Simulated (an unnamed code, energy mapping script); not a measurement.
# CrTe in the zinc-blende structure: J from the energies of magnetic orders, part 3 of 3

Aim: the exchange couplings of CrTe in the zinc-blende structure from the energies of a few collinear orders, and the ordering temperature that they give.

PBE with U = 3.5 eV on Cr d, ortho-atomic projectors; plane waves, U on orthogonalised atomic orbitals unless named otherwise, collinear spin, no spin–orbit coupling.

So far. Step 8 (Order 5: parallel, cell C of 6 atoms): The run ends ferromagnetic. For each magnetic atom its energy differs from the parallel run of the first cell by -0.15 meV, an error that one common reference would have brought in. Step 9 (Order 6: uncompensated ++−, cell C of 6 atoms): The run ends ferrimagnetic, 142.06 meV a magnetic atom above the parallel order of its cell (energies taken at zero occupation width, not the printed F).

### 10. Run 7 (parallel; cell D, 6 atoms)

A new cell needs its own zero of energy.

This run holds the same structure in another cell (b 4.507 → 6.374 Å, c 11.040 → 7.807 Å, α 90.0 → 114.1°, β 90.0 → 106.8°, γ 120.0 → 90.0°).

input.yaml reads:

```yaml
crystal:
  lattice:
    - [0.0, -3.18706341, -3.18706341]
    - [-6.37412682, 0.0, 0.0]
    - [3.18706341, 6.37412682, -3.18706341]
  atoms:
    - { symbol: Cr, position: [0.666666667, 0.666666667, 0.333333333], spin: 3.0 }
    - { symbol: Cr, position: [0.333333333, 0.333333333, 0.666666667], spin: 3.0 }
    - { symbol: Cr, position: [0.0, 0.0, 0.0], spin: 3.0 }
    - { symbol: Te, position: [0.166666667, 0.416666667, 0.333333333] }
    - { symbol: Te, position: [0.833333333, 0.083333333, 0.666666667] }
    - { symbol: Te, position: [0.5, 0.75, 0.0] }
magnetization:
  spin_polarized: true
kpoints:
  mp_grid: { grid: [9, 9, 9] }
hamiltonian:
  xc: pbe
  hubbard:
    sites:
      - { species: Cr, l: d, u_eff: 3.5 }
      - { site: 0, l: d, u_eff: 3.5, starting_ns: [{ spin: up, occupation_matrix: cr1_major }, { spin: down, occupation_matrix: cr1_minor }] }
      - { site: 1, l: d, u_eff: 3.5, starting_ns: [{ spin: up, occupation_matrix: cr1_major }, { spin: down, occupation_matrix: cr1_minor }] }
      - { site: 2, l: d, u_eff: 3.5, starting_ns: [{ spin: up, occupation_matrix: cr1_major }, { spin: down, occupation_matrix: cr1_minor }] }
    projectors: ortho-atomic
    occupation_matrices:
      cr1_major:
        matrix:
          - [0.974, 0.0, 0.0, 0.0, 0.0]
          - [0.0, 0.895, 0.0, 0.0, 0.0]
          - [0.0, 0.0, 0.895, 0.0, 0.0]
          - [0.0, 0.0, 0.0, 0.974, 0.0]
          - [0.0, 0.0, 0.0, 0.0, 0.895]
      cr1_minor:
        matrix:
          - [0.023, 0.0, 0.0, 0.0, 0.0]
          - [0.0, 0.058, 0.0, 0.0, 0.0]
          - [0.0, 0.0, 0.058, 0.0, 0.0]
          - [0.0, 0.0, 0.0, 0.023, 0.0]
          - [0.0, 0.0, 0.0, 0.0, 0.058]
scf:
  occupations: { method: fermi_dirac, width: 0.05 }
output:
  eigenvalues: true
```

Launch:

```sh
> dft run input.yaml --threads 4 --pin off --max-ram 8192MiB --backend cpu --events-out ev --progress --plain --runs-dir out
```

Numbers of over 12 decimals in the logs are rounded to 6 here.

What it wrote:

```text
[...]
Crystal: 6 atoms, lattice volume = 194.233 Å³
Basis set: ecut = 420 eV, 3795 PW (Γ)
Bands: 60, of which v1, the nominal top of the filled ones, is band 45 counted from 1 (44 counted from 0)
Symmetry: 12 space group operations
[...]
k-points: 125 of 729 (time reversal used)
[...]
Starting moments: Σ|m| = 9 μB on 3 of 6 sites
[...]
k-point 0 ↑: bands = [... 41 lower, 4.3193, 4.3193, 4.3386, 4.3386, 5.1396, 5.1396, 5.2782, 5.2782, ... 11 higher]
  k-point 1 ↑: bands = [... 41 lower, 4.2928, 4.3009, 4.3675, 4.3893, 4.9585, 5.2138, 5.3456, 5.4110, ... 11 higher]
  k-point 2 ↑: bands = [... 41 lower, 4.2614, 4.3650, 4.3827, 4.4261, 4.8024, 5.3236, 5.4430, 5.6834, ... 11 higher]
  k-point 124 ↓: bands = [... 41 lower, 9.9655, 10.5186, 10.5186, 10.8184, 10.8184, 10.8449, 10.8453, 11.3282, ... 11 higher]
Occupation matrices written to <dir>
[key lines of the parts left out:]
SCF converged after 16 iterations
Magnetization: 12.0000 μB (51.0000 up, 39.0000 down)
Free energy (F): -31068.655725 eV
Fermi energy:    6.472315 eV
```

Elapsed: 2.7 min, on 4 threads of Intel Xeon at 2.70GHz, shared host; peak memory 2.3 GiB.

The run ends ferromagnetic. For each magnetic atom its energy differs from the parallel run of the first cell by 0.39 meV, an error that one common reference would have brought in.

### 11. Run 8 (uncompensated ++−; cell D, 6 atoms)

This order reverses 6.67 of the 12 neighbours at 4.51 Å, 2.67 of the 6 neighbours at 6.37 Å and 8 of the 24 neighbours at 7.81 Å, counted for an average magnetic atom.

Changes to input.yaml since step 10:

```diff
@@ -8,3 +8,3 @@
     - { symbol: Cr, position: [0.333333333, 0.333333333, 0.666666667], spin: 3.0 }
-    - { symbol: Cr, position: [0.0, 0.0, 0.0], spin: 3.0 }
+    - { symbol: Cr, position: [0.0, 0.0, 0.0], spin: -3.0 }
     - { symbol: Te, position: [0.166666667, 0.416666667, 0.333333333] }
@@ -23,3 +23,3 @@
       - { site: 1, l: d, u_eff: 3.5, starting_ns: [{ spin: up, occupation_matrix: cr1_major }, { spin: down, occupation_matrix: cr1_minor }] }
-      - { site: 2, l: d, u_eff: 3.5, starting_ns: [{ spin: up, occupation_matrix: cr1_major }, { spin: down, occupation_matrix: cr1_minor }] }
+      - { site: 2, l: d, u_eff: 3.5, starting_ns: [{ spin: up, occupation_matrix: cr1_minor }, { spin: down, occupation_matrix: cr1_major }] }
     projectors: ortho-atomic
```

What it wrote:

```text
[...]
Crystal: 6 atoms, lattice volume = 194.233 Å³
Basis set: ecut = 420 eV, 3795 PW (Γ)
Bands: 60, of which v1, the nominal top of the filled ones, is band 45 counted from 1 (44 counted from 0)
Symmetry: 4 space group operations
[...]
k-points: 125 of 729 (time reversal used)
[...]
Starting moments: Σ|m| = 9 μB on 3 of 6 sites
[...]
k-point 0 ↑: bands = [... 41 lower, 4.6049, 4.9283, 5.2518, 5.4950, 6.1623, 7.2971, 7.3820, 7.5189, ... 11 higher]
  k-point 1 ↑: bands = [... 41 lower, 4.6484, 5.0062, 5.2743, 5.4230, 6.2347, 7.2069, 7.2530, 7.5118, ... 11 higher]
  k-point 2 ↑: bands = [... 41 lower, 4.6874, 5.2091, 5.2756, 5.3494, 6.3828, 6.8614, 7.1248, 7.4921, ... 11 higher]
  k-point 124 ↓: bands = [... 41 lower, 5.7265, 6.0681, 6.1678, 9.6705, 10.0880, 10.2712, 10.4937, 10.6130, ... 11 higher]
Occupation matrices written to <dir>
[key lines of the parts left out:]
SCF converged after 17 iterations
Magnetization: 3.4343 μB (46.7171 up, 43.2829 down)
Free energy (F): -31067.891384 eV
Fermi energy:    6.352699 eV
```

It took 2.6 min on 4 threads; peak memory 2.4 GiB; 9.5 min of CPU time.

The run ends ferrimagnetic, 259.17 meV a magnetic atom above the parallel order of its cell (energies taken at zero occupation width, not the printed F).

### 12. The fit

Each energy difference is a sum of couplings weighted by the pairs that the order reverses. A few near shells are fitted to the differences by least squares. Energies are those extrapolated to zero occupation width, not the free energies F.

Energies from the parallel order of the same cell:

```csv
order,atoms,energy (meV a magnetic atom),moments (μB),moments kept as typed,"opposed neighbours at 4.51, 6.37, 7.81 Å"
parallel in cell A,4,0.00,3.94,yes,"0, 0, 0"
compensated +− in cell A,4,225.17,3.93,yes,"6, 6, 12"
parallel in cell B,4,0.00,3.94,yes,"0, 0, 0"
compensated +− in cell B,4,297.67,3.93,yes,"8, 0, 16"
parallel in cell C,6,0.00,3.94,yes,"0, 0, 0"
uncompensated ++− in cell C,6,142.06,3.92 to 3.94,yes,"4, 4, 12"
parallel in cell D,6,0.00,3.94,yes,"0, 0, 0"
uncompensated ++− in cell D,6,259.17,3.90 to 3.99,yes,"6.67, 2.67, 8"
```

Fitted to E = −Σ J e·e over ordered pairs of unit vectors (J > 0 favours parallel moments):

```csv
pair,distance (Å),neighbours,J (meV)
Cr–Cr,4.51,12,20.6
Cr–Cr,6.37,6,0.152
Cr–Cr,7.81,24,-0.979
```

Adding the shell at 9.01 Å gives 21, 0.16, -0.99 and -0.020 meV and a mean-field temperature of 1733 K, an exact solve that tests nothing.

The script's first fit left out a shell that the energies need; these couplings, and the temperatures drawn from them, were computed anew from the same energies.

In mean field these couplings order at 1734 K, at q = 0 (the pattern repeats with the chemical cell).

### 13. Ordering temperature by Monte Carlo

Mean field ignores fluctuations and overstates the ordering temperature, so the model is also sampled. The heat capacity peaks where order sets in.

Classical unit spins with these couplings on 8×8×4 copies of a cell that holds the lowest order (512 spins), heat-bath sweeps, cooled from random directions, 300 sweeps to settle and 900 measured at each temperature.

```csv
T (K),order along the lowest pattern,net moment,heat capacity (k_B a spin)
208,0.95,0.95,1.08
387,0.90,0.90,1.15
566,0.84,0.84,0.96
745,0.78,0.78,1.20
924,0.70,0.70,1.54
1102,0.59,0.59,1.69
1192,0.52,0.52,2.21
1281,0.41,0.41,2.44
1371,0.28,0.28,1.85
1550,0.14,0.14,0.66
1728,0.11,0.11,0.41
1907,0.09,0.09,0.29
```

The smoothed heat capacity peaks at 1254 K.

### 14. Summary of results

```yaml
lowest_order_tried: parallel
largest_fitted_value_cr_cr_at_4p51_a: 20.6 meV
ordering_temperature_mean_field: 1734 K
heat_capacity_peak_monte_carlo: 1254 K
```

**Reading.** Of the orders tried, CrTe in the zinc-blende structure prefers parallel moments under PBE+U (3.5 eV), and the heat capacity of the fitted model peaks near 1254 K (Monte Carlo, classical spins). The largest fitted coupling is the Cr–Cr pair at 4.51 Å, ferromagnetic at 21 meV, across a ligand at about 109°. The orders also reverse pairs at 9.01 Å, which are not fitted, so the fitted values hold their part too. With 4 differences for 3 couplings the fit misses by 0.13 meV at most, a small part of the spread. In the fitted orders moments change by up to 1.4 % against the parallel run of the same cell, so their size stays put. Every order is gapless on its mesh at this level. In a metal exchange reaches farther, and a short model of fixed moments is less apt. Monte Carlo puts the peak at 0.72 of the mean-field temperature, since mean field leaves out fluctuations. In tests on simple cubic and body-centred models such peaks lay 5 to 6 % under the bulk value. The parallel order holds 4 μB a magnetic atom, spin 2; the common factor (S+1)/S would raise the classical 1254 K to 1881 K, a correction that often overshoots. The cell was built from a prototype and relaxed; a distortion that needs a larger cell, or another structure that the compound may prefer, is not captured.

[Logs and program files are shortened in this print: banners, set-up blocks, solver, clock and traceback lines can be left out without a mark of their own.]

[Logs are printed without paths, hosts, clocks, repeated set-up lines and the standing remarks that a program may print on its own settings, such as how far it seeks lower states.]

[Hosts, paths, dates, database ids (printed as entryN), source tags and the programs' standing remarks are cut or masked in the printed files.]

[Where a cell is said to come from a database of computed structures, the database is the Materials Project.]
